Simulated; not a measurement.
**What CaGeS3 in R-3c, a phase reached by a soft mode distorts into**

Which phase does CaGeS3 in R-3c, a phase reached by a soft mode fall into along its unstable mode, and how much energy does it gain?

Program: an electronic-structure code. Level of theory: DFT PBEsol, scalar-relativistic, plane waves, PAW; PAW set soft_1. Results are calculated unless marked as measured.

The structure was built from a prototype and need not be the compound's stable phase.

## (1) The starting structure

The structure is trigonal, space group R-3c (No. 167). The conventional cell has a = 6.767 Å, b = 6.767 Å, c = 15.074 Å, α = 90.00°, β = 90.00°, γ = 120.00°. Nearest to Ca lie 9 S at 2.74 to 3.25 Å. Nearest to Ge lie 6 S at 2.41 Å. S has 2 Ge at 2.41 Å and 3 Ca at 2.74 to 3.25 Å nearest. Farther neighbours and most contacts between anions are not listed.

## (2) Zone-centre response

This phase was reached earlier by freezing in an unstable mode of a structure of higher symmetry and relaxing. Its zone-centre modes can show that it is still unstable.

input.yaml reads:

```yaml
crystal:
  lattice:
    - [3.3836028629, 1.9535240237, 5.0245351162]
    - [-3.3836028629, 1.9535240237, 5.0245351162]
    - [0.0, -3.9070480475, 5.0245351162]
  atoms:
    - { symbol: Ca, position: [0.75, 0.75, 0.75] }
    - { symbol: Ca, position: [0.25, 0.25, 0.25] }
    - { symbol: Ge, position: [0.5, 0.5, 0.5] }
    - { symbol: Ge, position: [0.0, 0.0, 0.0] }
    - { symbol: S, position: [0.8449446094, 0.25, 0.6550553906] }
    - { symbol: S, position: [0.1550553906, 0.75, 0.3449446094] }
    - { symbol: S, position: [0.3449446094, 0.1550553906, 0.75] }
    - { symbol: S, position: [0.6550553906, 0.8449446094, 0.25] }
    - { symbol: S, position: [0.75, 0.3449446094, 0.1550553906] }
    - { symbol: S, position: [0.25, 0.6550553906, 0.8449446094] }
kpoints:
  mp_grid: { grid: [6, 6, 6] }
hamiltonian:
  xc: pbesol
  pseudopotentials: { kind: paw, paw: { folder: soft_1 }, xc_functional: pbe }
scf:
  occupations: { method: methfessel_paxton, width: 0.2 }
output:
  eigenvalues: true
phonons:
  method: dfpt
```

The run is started by

```bash
> dft run input.yaml --threads 4 --pin off --max-ram 16384MiB --backend cpu --events-out ev --progress --plain --runs-dir out
```

Numbers of over 12 decimals in the logs are rounded to 6 here.

The program printed:

```text
Engine: dft, aarch64-unknown-linux-gnu
Pseudopotentials: kind: paw
Pseudopotential: Ca, paw, valence charge 10, recommended cutoff 420 eV (normal), soft_1/Ca.paw
Pseudopotential: Ge, paw, valence charge 14, recommended cutoff 420 eV (normal), soft_1/Ge.paw
Pseudopotential: S, paw, valence charge 6, recommended cutoff 420 eV (normal), soft_1/S.paw
Functional definition: PBEsol
  exchange = pbesol_x
  correlation = pbesol_c
Crystal: 10 atoms, lattice volume = 199.272 Å³
Basis set: ecut = 420 eV, 3881 PW (Γ), exchange–correlation on 96×96×96 points (8 copies of the dense FFT grid, shifted against one another)
Bands: 52, of which v1, the nominal top of the filled ones, is band 42 counted from 1 (41 counted from 0)
Symmetry: 12 space group operations
k-points: 112 of 216 (irreducible under 1 space group operation, time reversal used)
Non-local potential: Ca, projectors of the file, l = 0: 3, l = 1: 2, l = 2: 2
Non-local potential: Ge, projectors of the file, l = 0: 2, l = 1: 2, l = 2: 3, l = 3: 1
Non-local potential: S, projectors of the file, l = 0: 2, l = 1: 2, l = 2: 1
PAW form: soft (Blöchl's): semilocal exchange-correlation on the pseudo side does not see the compensation charge
PAW frozen core: Ca, regenerated for the run's functional, and the local potential with it (the file was generated under x = pbe(κ = 0.804, μ = 0.219515), c = pbe(β = 0.066725))
PAW frozen core: Ge, regenerated for the run's functional, and the local potential with it (the file was generated under x = pbe(κ = 0.804, μ = 0.219515), c = pbe(β = 0.066725))
PAW frozen core: S, regenerated for the run's functional, and the local potential with it (the file was generated under x = pbe(κ = 0.804, μ = 0.219515), c = pbe(β = 0.066725))
PAW one-centre angular grid: Ca, 110 points (default); XC on 64 Gauss nodes
PAW one-centre angular grid: Ge, 590 points (default); XC on 64 Gauss nodes
PAW one-centre angular grid: S, 110 points (default); XC on 64 Gauss nodes
Initial density: superposition of atomic densities (chi_scale 0.1, normalization cell, long waves kept (reshape's long-wave potential 0.00 eV rms))
Initial wavefunctions: pseudopotential atomic-orbital guess
Functional: x = pbesol(κ = 0.804, μ = 0.123457), c = pbesol(β = 0.046)
SCF iter   1: F=—  HF=-17415.898733 eV  |F-HF|=—  |Δ(HF+E_count)|=         —  Δρ=5.17e-2  dr2=1.12e1  ethr=3.10e-3  ⟨swp⟩=10.4  Hψ=28717  notcnv=0
preconditioner: auto → Resta (q_TF=auto, 2.362 Å⁻¹)  ε∞=6.7  [insulator: Δε(μ)=0.164 eV  Ē_g=7.608 eV  σ=0.200 eV  W_gap=0.59  n_scr=56 (ndim 8)  ℏωp=18.2 eV  f_vac=0.000  D(μ)=0.41/eV (n_scr^D=0)  ε∞_Penn≈6.7]
SCF iter   2: F=—  HF=-17413.005011 eV  |F-HF|=—  |Δ(HF+E_count)|=    2.89e0  S|Δr|=    0.00e0  Δρ=2.28e-2  dr2=1.99e0  ethr=3.10e-3  ⟨swp⟩=4.7  Hψ=13543  notcnv=0  defer=335
SCF iter   3: F=—  HF=-17412.422908 eV  |F-HF|=—  |Δ(HF+E_count)|=   5.82e-1  S|Δr|=    0.00e0  Δρ=6.07e-3  dr2=1.31e-1  ethr=2.37e-3  ⟨swp⟩=4.9  Hψ=12201  notcnv=0  defer=324
SCF iter   4: F=—  HF=-17412.397316 eV  |F-HF|=—  |Δ(HF+E_count)|=   2.56e-2  S|Δr|=    0.00e0  Δρ=2.03e-3  dr2=1.08e-2  ethr=1.56e-4  ⟨swp⟩=3.9  Hψ=12484  notcnv=0  defer=320
SCF iter   5: F=—  HF=-17412.396478 eV  |F-HF|=—  |Δ(HF+E_count)|=   8.38e-4  S|Δr|=    0.00e0  Δρ=8.02e-4  dr2=1.45e-3  ethr=1.29e-5  ⟨swp⟩=2.0  Hψ=10062  notcnv=0  defer=320
SCF iter   6: F=—  HF=-17412.395896 eV  |F-HF|=—  |Δ(HF+E_count)|=   5.82e-4  S|Δr|=    0.00e0  Δρ=2.83e-4  dr2=1.69e-4  ethr=1.73e-6  ⟨swp⟩=2.0  Hψ=9860  notcnv=0  defer=320
SCF iter   7: F=—  HF=-17412.395955 eV  |F-HF|=—  |Δ(HF+E_count)|=   5.95e-5  S|Δr|=    0.00e0  Δρ=7.24e-5  dr2=1.36e-5  ethr=2.01e-7  ⟨swp⟩=2.3  Hψ=9560  notcnv=0  defer=320
SCF iter   8: F=—  HF=-17412.395963 eV  |F-HF|=—  |Δ(HF+E_count)|=   7.34e-6  S|Δr|=    0.00e0  Δρ=1.49e-5  dr2=5.99e-7  ethr=1.62e-8  ⟨swp⟩=2.0  Hψ=7505  notcnv=0  defer=320
SCF iter   9: F=—  HF=-17412.395861 eV  |F-HF|=—  |Δ(HF+E_count)|=   1.01e-4  S|Δr|=    0.00e0  Δρ=3.70e-6  dr2=3.27e-8  ethr=7.13e-10  ⟨swp⟩=2.0  Hψ=10331  notcnv=0  defer=324
SCF iter  10: F=—  HF=-17412.395861 eV  |F-HF|=—  |Δ(HF+E_count)|=   4.19e-9  S|Δr|=    0.00e0  Δρ=6.66e-7  dr2=9.59e-10  ethr=3.89e-11  ⟨swp⟩=2.0  Hψ=10251  notcnv=0  defer=324
SCF iter  11: F=—  HF=-17412.395861 eV  |F-HF|=—  |Δ(HF+E_count)|=  1.13e-10  S|Δr|=    0.00e0  Δρ=1.67e-7  dr2=6.97e-11  ethr=1.14e-12  ⟨swp⟩=2.0  Hψ=8700  notcnv=0  defer=324
SCF iter  12: F=-17412.395861 eV  HF=-17412.395861 eV  |F-HF|=3.64e-12  |Δ(HF+E_count)|=  3.27e-11  S|Δr|=    0.00e0  Δρ=3.91e-8  dr2=2.55e-12  ethr=1.00e-12  ⟨swp⟩=18.8  Hψ=38212  notcnv=0
SCF 1 converged in 12 iterations: F = -17412.395861 eV  dr2 = 2.55e-12
  greatest PAW one-centre occupation: 0.999 electrons in one spin orbital (limit 2), on the Ge atom at site 3 (counted from 0), in its partial waves of l = 2
DFPT response loops at Γ: preconditioner auto → Kerker (q_TF=auto, 2.362 Å⁻¹) (partly filled bands, converged f_vac=0.000); β = 1.00, the filter's whole step (`scf.mixing.beta` (0.50) is not read by the response loops under this deck's `scf.mixing.preconditioner`; to damp them name `kerker` or `kerker_dos`, under which they read `scf.mixing.beta`, and type it under 1.00, their step now; both keys bind the ground state too); Broyden in place of MSR1
SCF converged after 12 iterations
Stability not checked: this state was not tested for a lower state beside it, because cold or Methfessel-Paxton smearing, or corrected tetrahedra, fill the levels in a way that the test cannot read (fill_not_monotonic; see scf.lower_state_search)
Free energy (F): -17412.395861 eV
Harris-Foulkes:  -17412.395861 eV  (|F-HF|=3.64e-12)
Internal energy: -17412.406713 eV  (E = F + TS)
E sigma→0 (E₀):  -17412.398574 eV
Entropy (-TS):   0.010852 eV (1.085 meV/atom)
Fermi energy:    7.728902 eV
Step filling:    the computed levels leave a gap of 0.2018 eV = 1.0 smearing widths at the electron count; against every level under it full and every level over it empty, smearing changes F+E_penalty+E_count by +4.707 meV and its σ→0 estimate by +1.994 meV
--- Per-component energies (eV) ---
  E_band       = -541.306596
  E_kinetic    = 1329.445566
  E_local      = -6865.206567  (includes V_loc(G=0)·N_el)
  E_nonlocal   = 833.186389
  E_hartree    = 2950.061412
  E_xc         = -924.808518
  E_vxc        = -943.902611  (∫ρ·V_xc dr)
  E_paw        = -9190.845324  (= ΣΔE_a)
  E_vpaw       = -794.952244  (= ΣTr[D̂ρ^β])
  E_aug_tail   = 0.000025  (compensation charges beyond the density's cutoff)
  E_ewald      = -5546.684858
  E_core_change = 2.445161  (= ΣΔE_core)
  E_smearing   = 0.010852  (= −TS)
  E_closure    = -0.000000  (closes the sum)
  Σ components = -17412.395861   (vs F -17412.395861, Δ=0.00e0)
--- Band table (eV; the first three rows and the last of 112) ---
  k-point 0: bands = [... 38 lower, 6.7303, 7.1773, 7.1773, 7.6316, 7.8390, 9.8334, 10.5989, 10.5989, ... 6 higher]
  k-point 1: bands = [... 38 lower, 6.6505, 7.2141, 7.2417, 7.4958, 7.8923, 9.7546, 10.2744, 10.7530, ... 6 higher]
  k-point 2: bands = [... 38 lower, 6.4690, 6.9147, 7.2953, 7.3957, 7.9301, 8.8164, 10.8882, 11.2622, ... 6 higher]
  k-point 111: bands = [... 38 lower, 6.3451, 6.3451, 6.3451, 6.3451, 8.1499, 8.1499, 11.7062, 11.7062, ... 6 higher]
--- Phonons (Γ-DFPT): 6 representative perturbations + reference, on 112 of 216 k-points (Σ response iterations 20) ---
  k mesh reduced under 1 symmetry operation, with k and −k counted as one. Each operation leaves every solved perturbation unchanged. A smaller set is not used because it would not reduce the number of displacements times k-points to solve
  ASR residual: 7.008e-5 → 0.000e0 eV/Å²; symmetrization residual: 2.593e-5 eV/Å²
  ASR residual per site (eV/Å²): 3.19e-5 3.19e-5 7.01e-5 7.01e-5 2.25e-5 2.25e-5 2.56e-5 2.56e-5 2.25e-5 2.25e-5
  Γ frequencies (cm⁻¹): -104.58 -99.81 -99.81 -52.93 0.00 0.00 0.00 51.59 51.59 71.54 71.54 84.83 113.32 155.48 155.48 199.56 205.29 205.29 218.14 236.90 236.90 241.55 264.18 264.18 280.09 295.71 295.71 327.71 327.71 330.71
  non-analytic LO–TO correction: not included (Born effective charges unavailable; polar crystals: no LO–TO splitting at Γ)
```

It took 5.1 min on 4 threads of Arm Neoverse V1, shared host; peak memory 3.6 GiB.

This step gave:

```
volume per atom                                         : 19.93 Å³
gap on the k-mesh                                       : 0.2018 eV
sum-rule residual before enforcement                    : 7.01e-5 eV/Å²
point group                                             : -3m
highest optical mode at the zone centre (no LO-TO term) : 330.7 cm⁻¹
lowest optical zone-centre mode                         : -104.6 cm⁻¹
```

Patterns of degenerate modes are one choice out of their space. The modes at Γ (shares of kinetic energy by element, %) (negative means imaginary):

| mode | frequency (cm⁻¹) | symmetry | Ca % | Ge % | S % |
| --- | --- | --- | --- | --- | --- |
| 1 | -104.6 | A2u | 46 | 5 | 49 |
| 2 | -99.8 | Eu | 3 | 11 | 86 |
| 3 | -99.8 | Eu | 3 | 11 | 86 |
| 4 | -52.9 | A2g | 93 | 0 | 7 |
| 5 | 0.0 | acoustic | 19 | 35 | 46 |
| 6 | 0.0 | acoustic | 19 | 35 | 46 |
| 7 | 0.0 | acoustic | 19 | 35 | 46 |
| 8 | 51.6 | Eg | 12 | 0 | 88 |
| 9 | 51.6 | Eg | 12 | 0 | 88 |
| 10 | 71.5 | Eu | 23 | 57 | 20 |
| 11 | 71.5 | Eu | 23 | 57 | 20 |
| 12 | 84.8 | A2u | 34 | 53 | 12 |
| 13 | 113.3 | A2g | 7 | 0 | 93 |
| 14 | 155.5 | Eg | 68 | 0 | 32 |
| 15 | 155.5 | Eg | 68 | 0 | 32 |
| 16 | 199.6 | A1u | 0 | 92 | 8 |
| 17 | 205.3 | Eu | 34 | 60 | 6 |
| 18 | 205.3 | Eu | 34 | 60 | 6 |
| 19 | 218.1 | A1g | 0 | 0 | 100 |
| 20 | 236.9 | Eg | 5 | 0 | 95 |
| 21 | 236.9 | Eg | 5 | 0 | 95 |
| 22 | 241.6 | A2u | 1 | 7 | 92 |
| 23 | 264.2 | Eu | 16 | 31 | 52 |
| 24 | 264.2 | Eu | 16 | 31 | 52 |
| 25 | 280.1 | A1u | 0 | 8 | 92 |
| 26 | 295.7 | Eg | 15 | 0 | 85 |
| 27 | 295.7 | Eg | 15 | 0 | 85 |
| 28 | 327.7 | Eu | 5 | 6 | 90 |
| 29 | 327.7 | Eu | 5 | 6 | 90 |
| 30 | 330.7 | A2g | 0 | 0 | 100 |

Displacements in mode 1 (-104.6 cm⁻¹), the largest set to 1:
```
Ca1  0.00  0.00  1.00
Ca2  0.00  0.00  1.00
Ge3  0.00  0.00  0.24
Ge4  0.00  0.00  0.24
S5   0.26 -0.15 -0.60
S6   0.26 -0.15 -0.60
S7   0.00  0.30 -0.60
S8   0.00  0.30 -0.60
S9  -0.26 -0.15 -0.60
S10 -0.26 -0.15 -0.60
```

Displacements in mode 24 (264.2 cm⁻¹), the largest set to 1:
```
Ca1  0.03 -0.96  0.00
Ca2  0.03 -0.96  0.00
Ge3 -0.72 -0.70  0.00
Ge4  0.76 -0.64  0.00
S5   0.12  0.99 -0.47
S6   0.12  0.99 -0.47
S7  -0.04  0.73  0.89
S8  -0.04  0.73  0.89
S9  -0.18  1.00 -0.42
S10 -0.18  1.00 -0.42
```

Before it was imposed, the acoustic sum rule was missed by 7.0e-5 eV/Å². Small misses are needed for a sound result but don't prove that mesh and cutoff are converged. The lowest optical mode is imaginary, 104.6i cm⁻¹, so the energy falls along it.

## (3) The mode frozen in, largest atomic shift 0 Å

The mode followed lies at Γ with frequency 104.6i cm⁻¹, the softest among the wavevectors solved. At small amplitude the distorted cell has space group no. 161 by a symmetry search on the positions. The undistorted cell that holds it gives the zero of energy on the same k mesh.

input.yaml: that of step 2 with these lines changed.

```diff
@@ -24,4 +24,4 @@
 output:
+  forces: true
+  stress: true
   eigenvalues: true
-phonons:
-  method: dfpt
```

The program printed:

```text
[...]
Crystal: 10 atoms, lattice volume = 199.272 Å³
Basis set: ecut = 420 eV, 3881 PW (Γ), exchange–correlation on 90×90×90 points (8 copies of the dense FFT grid, shifted against one another)
Bands: 52, of which v1, the nominal top of the filled ones, is band 42 counted from 1 (41 counted from 0)
Symmetry: 12 space group operations
[...]
k-points: 32 of 216
[...]
k-point 0: bands = [... 38 lower, 6.7303, 7.1773, 7.1773, 7.6316, 7.8390, 9.8334, 10.5989, 10.5989, ... 5 higher]
  k-point 1: bands = [... 38 lower, 6.6505, 7.2140, 7.2417, 7.4957, 7.8923, 9.7546, 10.2744, 10.7530, ... 5 higher]
  k-point 2: bands = [... 38 lower, 6.4690, 6.9147, 7.2953, 7.3957, 7.9301, 8.8164, 10.8882, 11.2622, ... 5 higher]
  k-point 31: bands = [... 38 lower, 6.3451, 6.3451, 6.3451, 6.3451, 8.1499, 8.1499, 11.7062, 11.7062, ... 5 higher]
[key lines of the parts left out:]
SCF converged after 9 iterations
Free energy (F): -17412.395861 eV
Fermi energy:    7.728908 eV
P = ⅓ Tr σ = 0.0029 GPa (0.029 kbar)
```

Elapsed: 6.9 s, on 4 threads; peak memory 0.69 GiB; 26 s of CPU time.

Numbers from this step:

```yaml
pressure: 0.002882 GPa
energy_from_the_undistorted_cell: 0 meV/atom
```

The run ends at a pressure of 0.00 GPa, with forces up to 1.3e-4 eV/Å.

## (4) The mode frozen in, largest atomic shift 0.22 Å

The atoms are moved along the unstable eigenvector, the largest shift by 0.22 Å, with the cell fixed.

input.yaml, the sections that differ from step 3:

```yaml
crystal:
  lattice:
    - [3.3836028629, 1.9535240237, 5.0245351162]
    - [-3.3836028629, 1.9535240237, 5.0245351162]
    - [0.0, -3.9070480475, 5.0245351162]
  atoms:
    - { symbol: Ca, position: [0.7354049516, 0.7354049516, 0.7354049516] }
    - { symbol: Ca, position: [0.2354049516, 0.2354049516, 0.2354049516] }
    - { symbol: Ge, position: [0.4964436936, 0.4964436936, 0.4964436936] }
    - { symbol: Ge, position: [-0.0035563064, -0.0035563064, -0.0035563064] }
    - { symbol: S, position: [0.8481270467, 0.2699368997, 0.6582378279] }
    - { symbol: S, position: [0.1582378279, 0.7699368997, 0.3481270467] }
    - { symbol: S, position: [0.3481270467, 0.1582378279, 0.7699368997] }
    - { symbol: S, position: [0.6582378279, 0.8481270467, 0.2699368997] }
    - { symbol: S, position: [0.7699368997, 0.3481270467, 0.1582378279] }
    - { symbol: S, position: [0.2699368997, 0.6582378279, 0.8481270467] }
# kpoints, hamiltonian, scf, output: as in step 3
```

The program printed:

```text
[...]
Crystal: 10 atoms, lattice volume = 199.272 Å³
Basis set: ecut = 420 eV, 3881 PW (Γ), exchange–correlation on 90×90×90 points (8 copies of the dense FFT grid, shifted against one another)
Bands: 52, of which v1, the nominal top of the filled ones, is band 42 counted from 1 (41 counted from 0)
Symmetry: 6 space group operations
[...]
k-points: 32 of 216 (time reversal used)
[...]
k-point 0: bands = [... 38 lower, 6.6181, 7.1671, 7.1671, 7.5569, 7.9476, 9.7383, 10.6272, 10.6272, ... 5 higher]
  k-point 1: bands = [... 38 lower, 6.5821, 7.1564, 7.1922, 7.4377, 7.9818, 9.6418, 10.2687, 10.7935, ... 5 higher]
  k-point 2: bands = [... 38 lower, 6.4496, 6.8184, 7.2696, 7.3575, 7.9876, 8.7693, 10.7860, 11.1944, ... 5 higher]
  k-point 31: bands = [... 38 lower, 6.3101, 6.3101, 6.3101, 6.3101, 8.1457, 8.1457, 11.6793, 11.6793, ... 5 higher]
[key lines of the parts left out:]
SCF converged after 9 iterations
Free energy (F): -17412.502572 eV
Fermi energy:    7.605169 eV
P = ⅓ Tr σ = 0.5194 GPa (5.194 kbar)
```

The job ended after 9.5 s (4 threads; peak memory 0.63 GiB; 37 s of CPU time).

Numbers from this step:

- pressure: 0.5194 GPa
- gap on the k-mesh: 0.3324 eV
- energy from the undistorted cell: -10.69 meV/atom

The energy, extrapolated to zero smearing, is -10.69 meV/atom against the undistorted cell.

The run ends at a pressure of 0.52 GPa, with forces up to 0.11 eV/Å.

## (5) Energy along the mode, all amplitudes (two of the runs are shown above)

An imaginary frequency means negative curvature, so the energy should fall and then rise again as anharmonic terms take over.

Numbers from this step:

```
depth at the lowest point sampled  : 10.69 meV/atom
largest atomic shift at that point : 0.22 Å
```

Table of energy from the parent by largest atomic shift:

| largest atomic shift (Å) | energy from the parent (meV/atom) |
| --- | --- |
| 0.000 | 0 |
| 0.040 | -0.554 |
| 0.080 | -2.12 |
| 0.140 | -6.05 |
| 0.220 | -10.7 |
| 0.320 | -7.87 |
| 0.450 | 34.3 |

Displacement at unit largest shift by atom:

| atom | x (Å) | y (Å) | z (Å) | size |
| --- | --- | --- | --- | --- |
| Ca1 | 0.00 | 0.00 | -1.00 | 1.00 |
| Ca2 | 0.00 | 0.00 | -1.00 | 1.00 |
| Ge3 | 0.00 | 0.00 | -0.24 | 0.24 |
| Ge4 | 0.00 | 0.00 | -0.24 | 0.24 |
| S5 | -0.26 | 0.15 | 0.60 | 0.67 |
| S6 | -0.26 | 0.15 | 0.60 | 0.67 |
| S7 | 0.00 | -0.30 | 0.60 | 0.67 |
| S8 | 0.00 | -0.30 | 0.60 | 0.67 |
| S9 | 0.26 | 0.15 | 0.60 | 0.67 |
| S10 | 0.26 | 0.15 | 0.60 | 0.67 |

The lowest of the steps tried is at 0.22 Å, 10.7 meV/atom below the parent; the bottom of the well need not coincide with a step.

(Continued in part 2 of 3.)

[Logs are printed without paths, hosts, clocks, repeated set-up lines and the standing remarks that a program may print on its own settings, such as how far it seeks lower states.]

[Hosts, paths, dates, database ids (printed as entryN), source tags and the programs' standing remarks are cut or masked in the printed files.]
